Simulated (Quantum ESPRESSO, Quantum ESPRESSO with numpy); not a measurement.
# AlGa3P4 (ordered alloy, x = 0.75, cubic ordering, run in its primitive cell, cell built by hand): band edges, effective masses and transport, part 8 of 8

Aim: where do the bands of AlGa3P4 (ordered alloy, x = 0.75, cubic ordering, run in its primitive cell, cell built by hand) have their extrema, how heavy are electrons and holes, and what Seebeck coefficient follows?

Quantum ESPRESSO 7.5; DFT PBEsol, scalar-relativistic, plane waves, GBRV ultrasoft pseudopotentials.

So far. Step 6 (Bands along a path): The path shows an indirect gap of 1.47 eV (valence top at Γ, conduction bottom between Γ and X). The least direct gap is 1.51 eV. Step 9 (Effective masses): The refined gap is 1.470 eV, 41 meV under the value on the ground-state mesh, which misses an extremum. The valence top is threefold here, which spin–orbit coupling would split.

The structure was built from a prototype and need not be the compound's stable phase.

## Step 10: Boltzmann transport at constant relaxation time (continued)

Rigid bands, constant relaxation time; rows that the mesh does not resolve are left out; x, y and z agree. Transport, by row, the first 40 of 48 rows:

| T (K) | doping (cm^-3, + holes) | mu - E_VBM (eV) | S x (uV/K) | sigma/tau x (1/(Ω m s)) | kappa_e/tau x (W/(m K s)) | S² sigma/tau x (W/(m K² s)) | R_H, B along z (cm³/C) | Lorenz number (1e-8 V²/K²) | conductivity mass (m_e) | minority/majority carriers | mean S with tau ~ 1/DOS (uV/K) |
| --- | --- | --- | --- | --- | --- | --- | --- | --- | --- | --- | --- |
| 300 | -1.00e21 | 1.72 | -61.3 | 4.94e19 | 3.60e14 | 1.85e11 | -0.00681 | 2.43 | 0.571 | 4.60e-31 | -43.2 |
| 300 | -3.00e20 | 1.604 | -78.7 | 1.63e19 | 1.25e14 | 1.01e11 | -0.0185 | 2.56 | 0.519 | 1.40e-28 | -12.6 |
| 300 | -1.00e20 | 1.53 | -123.2 | 6.38e18 | 4.02e13 | 9.68e10 | -0.0554 | 2.1 | 0.441 | 7.10e-27 | -77.5 |
| 300 | -3.00e19 | 1.478 | -211.6 | 2.00e18 | 1.11e13 | 8.95e10 | -0.187 | 1.85 | 0.423 | 1.80e-25 | -173.8 |
| 300 | -1.00e19 | 1.444 | -301.4 | 6.78e17 | 3.61e12 | 6.16e10 | -0.567 | 1.77 | 0.415 | 2.00e-24 | -263.1 |
| 300 | -3.00e18 | 1.411 | -403.3 | 2.05e17 | 1.08e12 | 3.34e10 | -1.9 | 1.75 | 0.412 | 2.40e-23 | -364.3 |
| 300 | -1.00e18 | 1.382 | -497.5 | 6.86e16 | 3.58e11 | 1.70e10 | -5.71 | 1.74 | 0.411 | 2.20e-22 | -458.1 |
| 300 | -1.00e17 | 1.322 | -695.6 | 6.86e15 | 3.57e10 | 3.32e9 | -57.1 | 1.74 | 0.411 | 2.30e-20 | -656.2 |
| 300 | 1.00e17 | 0.1527 | 757.4 | 6.22e15 | 3.33e10 | 3.57e9 | 65.9 | 1.79 | 0.453 | 2.30e-20 | 675 |
| 300 | 1.00e18 | 0.093 | 559.2 | 6.21e16 | 3.33e11 | 1.94e10 | 6.58 | 1.79 | 0.454 | 2.20e-22 | 477.5 |
| 300 | 3.00e18 | 0.0643 | 465 | 1.86e17 | 9.98e11 | 4.02e10 | 2.19 | 1.79 | 0.454 | 2.50e-23 | 384.7 |
| 300 | 1.00e19 | 0.0321 | 362.7 | 6.18e17 | 3.31e12 | 8.13e10 | 0.652 | 1.78 | 0.456 | 2.10e-24 | 287.4 |
| 300 | 3.00e19 | 7.00e-4 | 271.4 | 1.84e18 | 9.87e12 | 1.35e11 | 0.213 | 1.79 | 0.46 | 2.10e-25 | 208.2 |
| 300 | 1.00e20 | -0.0406 | 175.5 | 6.00e18 | 3.37e13 | 1.85e11 | 0.061 | 1.87 | 0.47 | 1.30e-26 | 135.5 |
| 300 | 3.00e20 | -0.0982 | 100.4 | 1.73e19 | 1.12e14 | 1.75e11 | 0.0189 | 2.14 | 0.488 | 4.60e-28 | 69.5 |
| 300 | 1.00e21 | -0.2169 | 50.1 | 5.48e19 | 3.78e14 | 1.37e11 | 0.00547 | 2.3 | 0.514 | 1.40e-30 | 36.7 |
| 600 | -1.00e21 | 1.71 | -110.2 | 5.18e19 | 7.38e14 | 6.29e11 | -0.0066 | 2.37 | 0.544 | 5.70e-16 | -70.1 |
| 600 | -3.00e20 | 1.577 | -160.7 | 1.60e19 | 2.43e14 | 4.14e11 | -0.02 | 2.53 | 0.527 | 2.50e-14 | -79.5 |
| 600 | -1.00e20 | 1.492 | -225.7 | 5.72e18 | 8.25e13 | 2.92e11 | -0.0583 | 2.4 | 0.492 | 3.90e-13 | -147.5 |
| 600 | -3.00e19 | 1.417 | -318 | 1.77e18 | 2.44e13 | 1.79e11 | -0.193 | 2.3 | 0.477 | 5.40e-12 | -244.5 |
| 600 | -1.00e19 | 1.357 | -409.4 | 5.97e17 | 8.10e12 | 1.00e11 | -0.58 | 2.26 | 0.472 | 5.20e-11 | -337.4 |
| 600 | -3.00e18 | 1.294 | -512 | 1.80e17 | 2.42e12 | 4.71e10 | -1.93 | 2.25 | 0.47 | 6.00e-10 | -440.5 |
| 600 | -1.00e18 | 1.236 | -606.4 | 6.00e16 | 8.07e11 | 2.21e10 | -5.8 | 2.24 | 0.47 | 5.40e-9 | -535 |
| 600 | -1.00e17 | 1.117 | -804.6 | 6.00e15 | 8.07e10 | 3.89e9 | -58 | 2.24 | 0.47 | 5.40e-7 | -733.4 |
| 600 | 1.00e17 | 0.3713 | 846.2 | 5.82e15 | 6.25e10 | 4.17e9 | 59.1 | 1.79 | 0.484 | 5.40e-7 | 791.9 |
| 600 | 1.00e18 | 0.2521 | 647.8 | 5.82e16 | 6.25e11 | 2.44e10 | 5.9 | 1.79 | 0.484 | 5.40e-9 | 593.7 |
| 600 | 3.00e18 | 0.1951 | 553.2 | 1.75e17 | 1.88e12 | 5.35e10 | 1.97 | 1.79 | 0.484 | 6.00e-10 | 499.3 |
| 600 | 1.00e19 | 0.1321 | 449.8 | 5.82e17 | 6.26e12 | 1.18e11 | 0.589 | 1.79 | 0.484 | 5.30e-11 | 396.7 |
| 600 | 3.00e19 | 0.0731 | 356.2 | 1.74e18 | 1.89e13 | 2.21e11 | 0.195 | 1.81 | 0.486 | 5.70e-12 | 304.9 |
| 600 | 1.00e20 | 0.0032 | 255.8 | 5.75e18 | 6.39e13 | 3.76e11 | 0.0576 | 1.85 | 0.49 | 4.40e-13 | 209.3 |
| 600 | 3.00e20 | -0.0753 | 170.4 | 1.69e19 | 1.98e14 | 4.91e11 | 0.0186 | 1.95 | 0.499 | 3.20e-14 | 130.5 |
| 600 | 1.00e21 | -0.2079 | 93.3 | 5.42e19 | 6.96e14 | 4.71e11 | 0.00531 | 2.14 | 0.52 | 7.40e-16 | 64.8 |
| 900 | -1.00e21 | 1.692 | -148.9 | 5.39e19 | 1.09e15 | 1.19e12 | -0.00642 | 2.25 | 0.523 | 8.80e-11 | -96.3 |
| 900 | -3.00e20 | 1.538 | -221.6 | 1.62e19 | 3.49e14 | 7.93e11 | -0.0206 | 2.4 | 0.523 | 2.10e-9 | -137.9 |
| 900 | -1.00e20 | 1.432 | -300.3 | 5.52e18 | 1.20e14 | 4.97e11 | -0.0607 | 2.41 | 0.511 | 2.50e-8 | -211.2 |
| 900 | -3.00e19 | 1.331 | -397.4 | 1.68e18 | 3.63e13 | 2.65e11 | -0.201 | 2.41 | 0.504 | 3.10e-7 | -308.1 |
| 900 | -1.00e19 | 1.243 | -490.1 | 5.61e17 | 1.21e13 | 1.35e11 | -0.603 | 2.4 | 0.502 | 2.90e-6 | -400.8 |
| 900 | -3.00e18 | 1.149 | -593.1 | 1.68e17 | 3.66e12 | 5.93e10 | -2.01 | 2.41 | 0.502 | 3.20e-5 | -503.9 |
| 900 | -1.00e18 | 1.063 | -687 | 5.62e16 | 1.28e12 | 2.65e10 | -6.01 | 2.52 | 0.501 | 2.90e-4 | -598 |
| 900 | -1.00e17 | 0.8867 | -827.8 | 5.94e15 | 7.34e11 | 4.07e9 | -54.1 | 13.7 | 0.488 | 0.027 | -759 |

Mean of the diagonal. The Seebeck coefficient by p-type doping:

| p-type doping (cm^-3) | 300 K (μV/K) | 600 K (μV/K) | 900 K (μV/K) |
| --- | --- | --- | --- |
| 1.0e17 | 757 | 846 | 841 |
| 1.0e18 | 559 | 648 | 700 |
| 3.0e18 | 465 | 553 | 606 |
| 1.0e19 | 363 | 450 | 503 |
| 3.0e19 | 271 | 356 | 408 |
| 1.0e20 | 176 | 256 | 307 |
| 3.0e20 | 100 | 170 | 218 |
| 1.0e21 | 50.1 | 93.3 | 131 |

The density of states has structure finer than the step of the table below, so its rows give means over 0.2 eV, whole bins alone (the curve runs from -1.5 to 2.96 eV). Peaks (eV: height): -1.06: 7.22, 2.72: 6.79, 2.80: 6.76.

Density of states against energy, zero at the valence-band maximum; means over each step:

| energy (eV) | density of states (states/eV/cell) |
| --- | --- |
| -1.4 | 5.33 |
| -1.2 | 5.37 |
| -1.0 | 4.84 |
| -0.8 | 2.66 |
| -0.6 | 2.26 |
| -0.4 | 1.72 |
| -0.2 | 1.08 |
| 0.0 | 0.229 |
| 0.2 | 0 |
| 0.4 | 0 |
| 0.6 | 0 |
| 0.8 | 0 |
| 1.0 | 0 |
| 1.2 | 0 |
| 1.4 | 0.0253 |
| 1.6 | 0.636 |
| 1.8 | 1.45 |
| 2.0 | 1.98 |
| 2.2 | 2.77 |
| 2.4 | 3.76 |
| 2.6 | 4.73 |
| 2.8 | 6.17 |

Settings: bands on 10×10×10 points, 416 star functions (5 a point), sums on 70×70×70; no shift of the gap.

The thermal density-of-states mass of electrons, 1.1 mₑ, agrees with 1.2 mₑ from the curvature and the valley count.

## Step 11: Outcome

```
gap                                                      : 1.470 eV, indirect
valence-band maximum                                     : Γ
conduction-band minimum                                  : Γ–X at 0.22
electron masses (mₑ)                                     : 0.237, 0.237, 0.872
electron valleys                                         : 6
hole masses along [100], from the top branch down (mₑ)   : 0.42, 0.42, 0.132
hole masses along [111], from the top branch down (mₑ)   : 1.03, 1.03, 0.096
Seebeck coefficient at 300 K, n-type 1e19 cm⁻³ (x, y, z) : -301, -301, -301 µV/K
Seebeck coefficient at 300 K, p-type 1e19 cm⁻³ (x, y, z) : 363, 363, 363 µV/K
```

What this shows: AlGa3P4 (ordered alloy, x = 0.75, cubic ordering, run in its primitive cell, cell built by hand) has an indirect gap of 1.47 eV at this level, from Γ to Γ–X at 0.22, with conductivity masses of 0.31 mₑ (from the curvature) for electrons and 0.45 mₑ (thermal average) for holes. The thermal electron mass at 300 K is 0.41 mₑ, far from the curvature value, so the band is not a simple parabola over kT or further valleys take part. The conduction valley is strongly anisotropic: its heaviest mass is 3.7 times its lightest. A second conduction valley lies only 0.191 eV higher and fills at high doping or temperature. The valence top is 3-fold degenerate, so holes have several branches whose masses depend on direction. Spin–orbit coupling, left out here, would split a branch off, which lowers the hole density of states and the p-type Seebeck coefficient. At 1e20 cm⁻³ and 300 K the power factor over τ is larger for holes, by a factor of 1.9; equal relaxation times are assumed, which favours heavy bands. Between 1e17 and 1e18 cm⁻³ the Seebeck coefficient of holes falls by 198 µV/K, the (k/e) ln 10 = 198 µV/K a decade of a non-degenerate gas. Semilocal functionals usually give gaps that are too small, and light masses that are too light along with them. Spin–orbit coupling is left out, which can shift and split bands of the heavier elements. One small ordered cell stands for the alloy; a random alloy has other splittings and another bowing.

Wall times in the study that this comes from, which may hold more runs than are used here (Quantum ESPRESSO's pw.x, PBEsol, AlGa3P4, 8 atoms, cutoff 45 Ry), all on 4 MPI ranks of Intel Xeon 6975P-C (Granite Rapids), shared host:

| run | k-mesh | dense mesh | runs | wall time |
| --- | --- | --- | --- | --- |
| SCF | 4×4×4 | – | 2 | 16 to 21 s each |
| cell relaxation | 4×4×4 | – | 1 | 90 s |
| states at fixed density | 10×10×10 | 10×10×10 | 1 | 55 s |
| bands at fixed density | – | – | 4 | 23 s to 2.8 min each |

Each time is that of one step. Some steps read the files of earlier runs, which need not all be listed here.

[Launcher and loader lines and one remark on files are left out of these logs.]

[Logs are printed without paths, hosts, clocks, repeated set-up lines and the standing remarks that a program may print on its own settings, such as how far it seeks lower states.]

[Hosts, paths, dates, database ids (printed as entryN), source tags and the programs' standing remarks are cut or masked in the printed files.]
